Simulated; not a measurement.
# Simulated STM of Au(110)-(3x1)-Tl surface alloy, part 3 of 4

Aim: Tersoff-Hamann images and vacuum spectra of Au(110)-(3x1)-Tl surface alloy.

Plane-wave DFT, PBEsol, built-in PAW (the session's first sound run).

So far, work function, upper face (eV): step 2 (relaxation) 4.49.

## Step 3: Band densities for the images (continued)

Level of this step: plane-wave DFT, PBEsol, built-in PAW; Tersoff-Hamann images.

Band density in the cb plane at fractional x = 0.000, with atoms of Au and Tl within 0.2 Å of it.

Ten steps, logarithmic in the rise over the least value, from '0' (0.00 Å⁻³) to '9' (0.17 Å⁻³), each cell a mean:
```
24677897634789987436898875421110000000000000
23566785433567765334677765321110000000000000
23455554333345544334555554321110000000000000
12344444332334443333445554321110000000000000
12345554332345554333445555432110000000000000
12345675433357765433345566542111000000000000
12445785432368975433334446543211000000000000
12444786432358974443234035543211000000000000
12445785432468875433335456543211000000000000
12345665433356765433345566532111000000000000
12345554332344444333445555432110000000000000
22344444322334443333455544321110000000000000
23455564333445554334566554321110000000000000
24566785433568875335677765321110000000000000
24678898634789997437898875421110000000000000
34678998744799997447998875421100000000000000
24566886534678875346787665321100000000000000
23555665433456654335665554321100000000000000
23455554333344443333444443221100000000000000
23455554433344443333444443321100000000000000
23555675433456654335665554321100000000000000
24576886534678876447887765321100000000000000
34688999744799997447998875421110000000000000
```
Columns run along c (16.0 Å, from fractional 0.28 to 0.97 of the cell), rows up along b (8.7 Å). Atoms in or near the plane, at fractional coordinates: Au at (0.37, 0.00), Au at (0.37, 0.33), Au at (0.37, 0.67), Au at (0.49, 0.00), Au at (0.49, 0.33), Au at (0.49, 0.67), Au at (0.61, 0.00), Au at (0.61, 0.33), Tl at (0.64, 0.67).

By hand: a state at energy E under a flat barrier decays with κ = 0.512 √(barrier in eV) Å⁻¹. For the window at +0.05 V the mean barrier is 4.47 − (+0.03) = 4.45 eV, so κ = 1.08 Å⁻¹ for states at the zone centre; the fit gives 1.34 Å⁻¹. It is larger, as for states with momentum along the surface, which decay faster.

Over the biases and setpoints the corrugation runs from 0.55 to 1.5 Å.

## Step 4: Another functional: hamiltonian.xc = "lda"

This step: plane-wave DFT, LDA, built-in PAW; Tersoff-Hamann images, but for the change named below.

The geometry is kept and the functional is LDA; other changes against the main runs: but for the change named below files.

File input.yaml:

```yaml
crystal:
  lattice:
    - [4.08, 0.0, 0.0]
    - [0.0, 8.6549870017, 0.0]
    - [0.0, 0.0, 23.2139913345]
  atoms:
    - { symbol: Au, position: [0.0, 1.7e-09, 0.3661584894] }
    - { symbol: Au, position: [0.0, 0.3333333317, 0.3661584894] }
    - { symbol: Au, position: [0.0, 0.6666666667, 0.3661584894] }
    - { symbol: Au, position: [0.5, 0.1666666667, 0.4282976456] }
    - { symbol: Au, position: [0.5, 0.5000000017, 0.4282976456] }
    - { symbol: Au, position: [0.5, 0.8333333317, 0.4282976456] }
    - { symbol: Au, position: [0.0, -0.0001980375, 0.4887413816] }
    - { symbol: Au, position: [0.0, 0.3335313709, 0.4887413816] }
    - { symbol: Au, position: [0.0, 0.6666666667, 0.4931456182] }
    - { symbol: Au, position: [0.5, 0.1666666667, 0.5554650502] }
    - { symbol: Au, position: [0.5, 0.5011379419, 0.5554766716] }
    - { symbol: Au, position: [0.5, 0.8321953915, 0.5554766716] }
    - { symbol: Au, position: [0.0, 0.0010984159, 0.6095772348] }
    - { symbol: Au, position: [0.0, 0.3322349174, 0.6095772348] }
    - { symbol: Tl, position: [0.0, 0.6666666667, 0.6354892347] }
kpoints:
  mp_grid: { grid: [14, 8, 1] }
hamiltonian:
  xc: lda
scf:
  occupations: { method: fermi_dirac, width: 0.05 }
  convergence: { dr2_threshold: 1.0e-09 }
  n_extra_bands: 30
efield:
  axis: 3
  dipole_correction: true
  ramp_position: 0.97
  ramp_width: 0.06
output:
  band_densities: [{ e_range: [-0.4, 0] }, { e_range: [0, 0.4] }]
  write_potential: true
  write_density: true
  volumetric_format: npy
```

Launch:

```console
> dft run input.yaml --threads 4 --pin off --max-ram 12288MiB --backend cpu --events-out ev --progress --plain --runs-dir out
```

Numbers of over 12 decimals in the logs are rounded to 6 here.

The log of the run:

```text
[...]
Crystal: 15 atoms, lattice volume = 819.741 Å³
Basis set: ecut = 420 eV, 15949 PW (Γ)
Bands: 170, of which v1, the nominal top of the filled ones, is band 140 counted from 1 (139 counted from 0)
Symmetry: 4 space group operations
[...]
k-points: 40 of 112
[...]
SCF iter   1: F=—  HF=-191250.267508 eV  |F-HF|=—  |Δ(HF+E_count)|=         —  Δρ=5.15e-3  dr2=4.68e-1  ethr=1.77e-3  p=0.082 e·Å  D=1.81e-2 V/Å  ΔV_dip=-0.42 eV  dr2_dipole=5.26e-2  V_vac-E_F(+/−)=4.55/4.97 eV  ⟨swp⟩=8.4  Hψ=30746  notcnv=0  defer=383
[...]
SCF iter  10: F=-191250.202552 eV  HF=-191250.202552 eV  |F-HF|=1.02e-9  |Δ(HF+E_count)|=   5.94e-9  Δρ=2.45e-7  dr2=5.94e-10  ethr=1.00e-12  p=0.118 e·Å  D=2.61e-2 V/Å  ΔV_dip=-0.61 eV  dr2_dipole=1.04e-10  V_vac-E_F(+/−)=4.74/5.35 eV  ⟨swp⟩=17.7  Hψ=31500  notcnv=0
SCF 1 converged in 10 iterations: F = -191250.202552 eV  dr2 = 5.94e-10
[...]
SCF converged after 10 iterations
Free energy (F): -191250.202552 eV
[...]
Internal energy: -191250.153206 eV  (E = F + TS)
E sigma→0 (E₀):  -191250.177879 eV
Entropy (-TS):   -0.049345 eV (-3.290 meV/atom)
Fermi energy:    2.776680 eV
Dipole field:    D = 0.026095 V/Å  (p = 0.118217 e·Å, saw-weighted, corrected)
Work function:   Φ+ = 4.7410 eV   Φ− = 5.3468 eV
[...]
--- Band table (eV; the first three rows and the last of 40) ---
  k-point 0: bands = [... 136 lower, 1.1700, 1.2622, 2.0477, 2.4040, 2.9215, 4.4369, 5.0424, 5.1064, ... 26 higher]
  k-point 1: bands = [... 136 lower, 1.1973, 1.2222, 1.9423, 2.5306, 3.0309, 4.2899, 4.9709, 5.1553, ... 26 higher]
  k-point 2: bands = [... 136 lower, 1.3536, 1.7372, 1.7949, 2.7059, 3.3751, 3.9700, 4.2489, 5.1567, ... 26 higher]
  k-point 39: bands = [... 136 lower, 1.9177, 2.2921, 2.3865, 2.6354, 2.9061, 3.2839, 3.6373, 3.9940, ... 26 higher]
--- Band densities, each state counted as filled ---
  window                                       electrons  max residual (eV)  cut levels
  e_range: [-0.4, 0]                            2.089286             3.2e-6           0
  e_range: [0, 0.4]                             2.178571             4.9e-5           0
```

It took 4.6 min on 4 threads of Arm Neoverse V1, shared host; peak memory 6.6 GiB; 18 min of CPU time.

Numbers from this step:

```
energy at zero smearing        : -191250.1779 eV
work function, upper face      : 4.741 eV
work function, lower face      : 5.347 eV
dipole along the normal        : 0.1182 e·Å
decay constant at -0.4 V       : 1.224 Å⁻¹
decay constant at +0.4 V       : 1.127 Å⁻¹
step between the vacuum levels : -0.6058 eV
```

Tip height over the top atom over a1 and a2. Constant current at the density 3.928e-05 e/Å^3, sample bias -0.4 V.

Ten even steps from '0' (2.09 Å) to '9' (3.48 Å), each cell a mean:
```
555554444433333333333444445555
555555555444443334444455555555
666666665555554445555556666666
888777777666666666666677777788
988888888777776667777788888888
999999988888777777788888999999
999999999888887778888899999999
999999999888887778888899999999
999999988888777777788888999999
888888887777766666777778888888
888777777666666566666677777788
666666665555544444555556666666
555555554444443334444445555555
555544444433333333333444444555
444444433332222222223333444444
444333333222111111122233333344
333333222211100000111222233333
332222221110000000001112222223
332222221110000000001112222223
333333222211100000111222233333
444333333222211111222233333344
444444433332222222223333444444
```
Columns: a1 from 0 to 0.967; rows upwards: a2 from 0 to 0.967.

Tip height over the top atom over a1 and a2. Constant current at the density 7.525e-05 e/Å^3, sample bias +0.4 V.

Ten even steps from '_' (2.25 Å) to '@' (3.48 Å), each cell a mean:
```
==============--------::::::::::::::::::--------============
++++++++++++========--------::::::--------========++++++++++
**************++++++======================++++++************
%%%%############********++++++++++++++********############%%
%%%%%%%%%%%%%%%%######******************######%%%%%%%%%%%%%%
@@@@@@@@@@@@%%%%%%%%######################%%%%%%%%@@@@@@@@@@
@@@@@@@@@@@@@@@@%%%%%%%%##############%%%%%%%%@@@@@@@@@@@@@@
@@@@@@@@@@@@@@@@%%%%%%%%##############%%%%%%%%@@@@@@@@@@@@@@
@@@@@@@@@@@@%%%%%%%%######################%%%%%%%%@@@@@@@@@@
%%%%%%%%%%%%%%########******************########%%%%%%%%%%%%
################******++++++++++++++++++******##############
************++++++++========------========++++++++**********
++++++++++++========--------::::::--------========++++++++++
==============------::::::::::::::::::::::------============
====------------::::::..................::::::------------==
------------::::::::......__________......::::::::----------
--------::::::::........______________........::::::::------
----::::::::::::......__________________......::::::::::::--
----::::::::::::......__________________......::::::::::::--
--------::::::::::......______________......::::::::::------
------------::::::::........______........::::::::----------
======----------::::::..................::::::----------====
```
Columns: a1 from 0 to 0.967; rows upwards: a2 from 0 to 0.967.

The work function comes to 4.74 eV, +0.27 eV from the first level.

## Step 5: Another functional: hamiltonian.xc = "rpbe"

This step: plane-wave DFT, RPBE, built-in PAW; Tersoff-Hamann images, but for the change named below.

The geometry is kept and the functional is RPBE; other changes against the main runs: but for the change named below files.

input.yaml, as its differences from that of step 4:

```diff
@@ -24,3 +24,3 @@
 hamiltonian:
-  xc: lda
+  xc: rpbe
 scf:
```

The log of the run:

```text
[...]
Crystal: 15 atoms, lattice volume = 819.741 Å³
Basis set: ecut = 420 eV, 15949 PW (Γ)
Bands: 170, of which v1, the nominal top of the filled ones, is band 140 counted from 1 (139 counted from 0)
Symmetry: 4 space group operations
[...]
k-points: 40 of 112
[...]
SCF iter   1: F=—  HF=-195744.895205 eV  |F-HF|=—  |Δ(HF+E_count)|=         —  Δρ=2.83e-3  dr2=2.98e-1  ethr=1.77e-3  p=0.082 e·Å  D=1.81e-2 V/Å  ΔV_dip=-0.42 eV  dr2_dipole=5.63e-2  V_vac-E_F(+/−)=4.08/4.49 eV  ⟨swp⟩=7.3  Hψ=27511  notcnv=0  defer=452
[...]
SCF iter  10: F=-195744.910304 eV  HF=-195744.910304 eV  |F-HF|=5.82e-11  |Δ(HF+E_count)|=   3.87e-9  Δρ=1.34e-7  dr2=1.93e-10  ethr=1.00e-12  p=0.111 e·Å  D=2.45e-2 V/Å  ΔV_dip=-0.57 eV  dr2_dipole=1.19e-13  V_vac-E_F(+/−)=4.19/4.76 eV  ⟨swp⟩=17.1  Hψ=29185  notcnv=0
SCF 1 converged in 10 iterations: F = -195744.910304 eV  dr2 = 1.93e-10
[...]
SCF converged after 10 iterations
Free energy (F): -195744.910304 eV
[...]
Internal energy: -195744.861695 eV  (E = F + TS)
E sigma→0 (E₀):  -195744.886000 eV
Entropy (-TS):   -0.048609 eV (-3.241 meV/atom)
Fermi energy:    3.338284 eV
Dipole field:    D = 0.024476 V/Å  (p = 0.110882 e·Å, saw-weighted, corrected)
Work function:   Φ+ = 4.1942 eV   Φ− = 4.7624 eV
[...]
--- Band table (eV; the first three rows and the last of 40) ---
  k-point 0: bands = [... 136 lower, 1.6466, 1.7367, 2.6014, 2.9770, 3.4934, 5.0042, 5.6375, 5.6851, ... 26 higher]
  k-point 1: bands = [... 136 lower, 1.6781, 1.6982, 2.4914, 3.1006, 3.6117, 4.8618, 5.5721, 5.7392, ... 26 higher]
  k-point 2: bands = [... 136 lower, 1.8708, 2.2642, 2.3359, 3.2693, 3.9721, 4.5473, 4.8277, 5.7348, ... 26 higher]
  k-point 39: bands = [... 136 lower, 2.4377, 2.8436, 2.9263, 3.1797, 3.4848, 3.8628, 4.2104, 4.5758, ... 26 higher]
--- Band densities, each state counted as filled ---
  window                                       electrons  max residual (eV)  cut levels
  e_range: [-0.4, 0]                            1.928571             2.8e-6           0
  e_range: [0, 0.4]                             2.142857             4.2e-5           0
```

It took 4.6 min on 4 threads; peak memory 6.6 GiB; 18 min of CPU time.

Numbers from this step:

```yaml
energy_at_zero_smearing: -195744.8860 eV
work_function_upper_face: 4.194 eV
work_function_lower_face: 4.762 eV
dipole_along_the_normal: 0.1109 e·Å
decay_constant_at_minus_0p4_v: 1.132 Å⁻¹
decay_constant_at_plus_0p4_v: 1.038 Å⁻¹
step_between_the_vacuum_levels: -0.5682 eV
```

Tip height over the top atom over a1 and a2. Constant current at the density 5.135e-05 e/Å^3, sample bias -0.4 V.

Ten even steps from '0' (2.01 Å) to '9' (3.51 Å), each cell a mean:
```
555555444433333333333444455555
666655555444443334444455555666
777666666555544444555566666677
888877777766665556666777777888
999888888777766666777788888899
999999988888777777788888999999
999999999888887778888899999999
999999999888887778888899999999
999999988888777777788888999999
998888888777766666777788888889
888877777666665556666677777888
776666666555544444555566666667
666555555444433333444455555566
555554444433333333333444445555
444444433332222222223333444444
444443333222211111222233334444
333333322211100000111222333333
333322221110000000001112222333
333322221110000000001112222333
333333322211110001111222333333
444443333222211111222233334444
444444443333222222233334444444
```
Columns: a1 from 0 to 0.967; rows upwards: a2 from 0 to 0.967.

Tip height over the top atom over a1 and a2. Constant current at the density 1.053e-04 e/Å^3, sample bias +0.4 V.

Ten even steps from '_' (2.18 Å) to '@' (3.51 Å), each cell a mean:
```
==============--------::::::::::::::::::--------============
++++++++++++++======----------::----------======++++++++++++
**************++++++++==================++++++++************
%%%%%%##########********++++++++++++++********##########%%%%
%%%%%%%%%%%%%%%%########**************########%%%%%%%%%%%%%%
@@@@@@@@@@@@@@%%%%%%%%##################%%%%%%%%@@@@@@@@@@@@
@@@@@@@@@@@@@@@@%%%%%%%%##############%%%%%%%%@@@@@@@@@@@@@@
@@@@@@@@@@@@@@@@%%%%%%%%##############%%%%%%%%@@@@@@@@@@@@@@
@@@@@@@@@@@@@@%%%%%%%%##################%%%%%%%%@@@@@@@@@@@@
%%%%%%%%%%%%%%%%########**************########%%%%%%%%%%%%%%
%%%%############********++++++++++++++********############%%
**************++++++======================++++++************
++++++++++++++======--------::::::--------======++++++++++++
==============--------::::::::::::::::::--------============
========----------::::::..............::::::----------======
--------------::::::........______........::::::------------
----------::::::::......______________......::::::::--------
--------::::::::......__________________......::::::::------
--------::::::::......__________________......::::::::------
----------::::::::......______________......::::::::--------
--------------::::::........______........::::::------------
========----------::::::..............::::::----------======
```
Columns: a1 from 0 to 0.967; rows upwards: a2 from 0 to 0.967.

The work function comes to 4.19 eV, -0.28 eV from the first level.

## Step 6: A changed input

This step: plane-wave DFT, PBEsol, built-in PAW; Tersoff-Hamann images.

A run with a changed input: it repeats the earlier run that gave the images with kpoints.mp_grid.grid from [14, 8, 1] to [4, 2, 1]; its output block differs too.

input.yaml, as its differences from that of step 5:

```diff
@@ -22,5 +22,5 @@
 kpoints:
-  mp_grid: { grid: [14, 8, 1] }
+  mp_grid: { grid: [4, 2, 1] }
 hamiltonian:
-  xc: rpbe
+  xc: pbesol
 scf:
```

The log of the run:

```text
[...]
Crystal: 15 atoms, lattice volume = 819.741 Å³
Basis set: ecut = 420 eV, 15949 PW (Γ)
Bands: 170, of which v1, the nominal top of the filled ones, is band 140 counted from 1 (139 counted from 0)
Symmetry: 4 space group operations
[...]
k-points: 6 of 8
[...]
SCF iter   1: F=—  HF=-193390.112243 eV  |F-HF|=—  |Δ(HF+E_count)|=         —  Δρ=4.54e-3  dr2=3.53e-1  ethr=1.77e-3  p=0.082 e·Å  D=1.81e-2 V/Å  ΔV_dip=-0.42 eV  dr2_dipole=1.96e-2  V_vac-E_F(+/−)=4.31/4.73 eV  ⟨swp⟩=7.8  Hψ=4487  notcnv=0  defer=60
[...]
SCF iter  12: F=-193390.064388 eV  HF=-193390.064388 eV  |F-HF|=1.46e-10  |Δ(HF+E_count)|=   2.04e-9  Δρ=8.60e-8  dr2=8.36e-11  ethr=1.00e-12  p=0.110 e·Å  D=2.44e-2 V/Å  ΔV_dip=-0.57 eV  dr2_dipole=2.46e-12  V_vac-E_F(+/−)=4.50/5.06 eV  ⟨swp⟩=3.0  Hψ=2235  notcnv=0
SCF 1 converged in 12 iterations: F = -193390.064388 eV  dr2 = 8.36e-11
[...]
SCF converged after 12 iterations
Free energy (F): -193390.064388 eV
[...]
Internal energy: -193390.005066 eV  (E = F + TS)
E sigma→0 (E₀):  -193390.034727 eV
Entropy (-TS):   -0.059321 eV (-3.955 meV/atom)
Fermi energy:    3.025294 eV
Dipole field:    D = 0.024386 V/Å  (p = 0.110474 e·Å, saw-weighted, corrected)
Work function:   Φ+ = 4.4956 eV   Φ− = 5.0618 eV
[...]
--- Band table (eV; the first three rows and the last of 6) ---
  k-point 0: bands = [... 136 lower, 1.4019, 1.4856, 2.3091, 2.6554, 3.1748, 4.7129, 5.2812, 5.3698, ... 26 higher]
  k-point 1: bands = [... 136 lower, 1.8988, 2.5571, 2.9786, 3.1411, 3.4989, 3.5153, 4.1389, 4.5468, ... 26 higher]
  k-point 2: bands = [... 136 lower, 1.7804, 1.7942, 2.4152, 2.8630, 3.6605, 3.9138, 4.4743, 5.0841, ... 26 higher]
  k-point 5: bands = [... 136 lower, 2.1559, 2.5343, 2.6286, 2.8903, 3.1224, 3.5049, 3.9024, 4.2347, ... 26 higher]
--- Band densities, each state counted as filled ---
  window                                       electrons  max residual (eV)  cut levels
  e_range: [-0.4, 0]                            2.250000             1.2e-6           0
  e_range: [0, 0.4]                             2.000000             4.0e-5           0
```

The job ended after 33 s (4 threads; peak memory 2.5 GiB; 2 min of CPU time).

```csv
quantity,this run,earlier run,difference
"work function, upper face (eV)",4.496,4.474,0.022
"work function, lower face (eV)",5.062,5.054,0.0082
dipole along the normal (e·Å),0.1105,0.1131,-0.0027
decay constant at -0.4 V (Å⁻¹),1.256,1.185,0.071
"corrugation at -0.4 V, setpoint from 3 Å (Å)",1.977,1.445,0.53
decay constant at +0.4 V (Å⁻¹),1.070,1.087,-0.016
"corrugation at +0.4 V, setpoint from 3 Å (Å)",1.263,1.299,-0.036
```

What moves beyond 0.01 in its unit (for the dipole 0.5 % and 5e-5 e·Å, for corrugations under 0.1 Å a tenth of their size): corrugation at -0.4 V, setpoint from 3 Å (+0.532 Å), decay constant at -0.4 V (+0.0715 Å⁻¹), dipole along the normal (-0.00266 e·Å), corrugation at +0.4 V, setpoint from 3 Å (-0.0357 Å) and work function, upper face (+0.0218 eV), among others.

The change shows in the results, which are not taken further.

(Part 3 of 4 ends here.)

[Logs are printed without paths, hosts, clocks, repeated set-up lines and the standing remarks that a program may print on its own settings, such as how far it seeks lower states.]

[Hosts, paths, dates, database ids (printed as entryN), source tags and the programs' standing remarks are cut or masked in the printed files.]
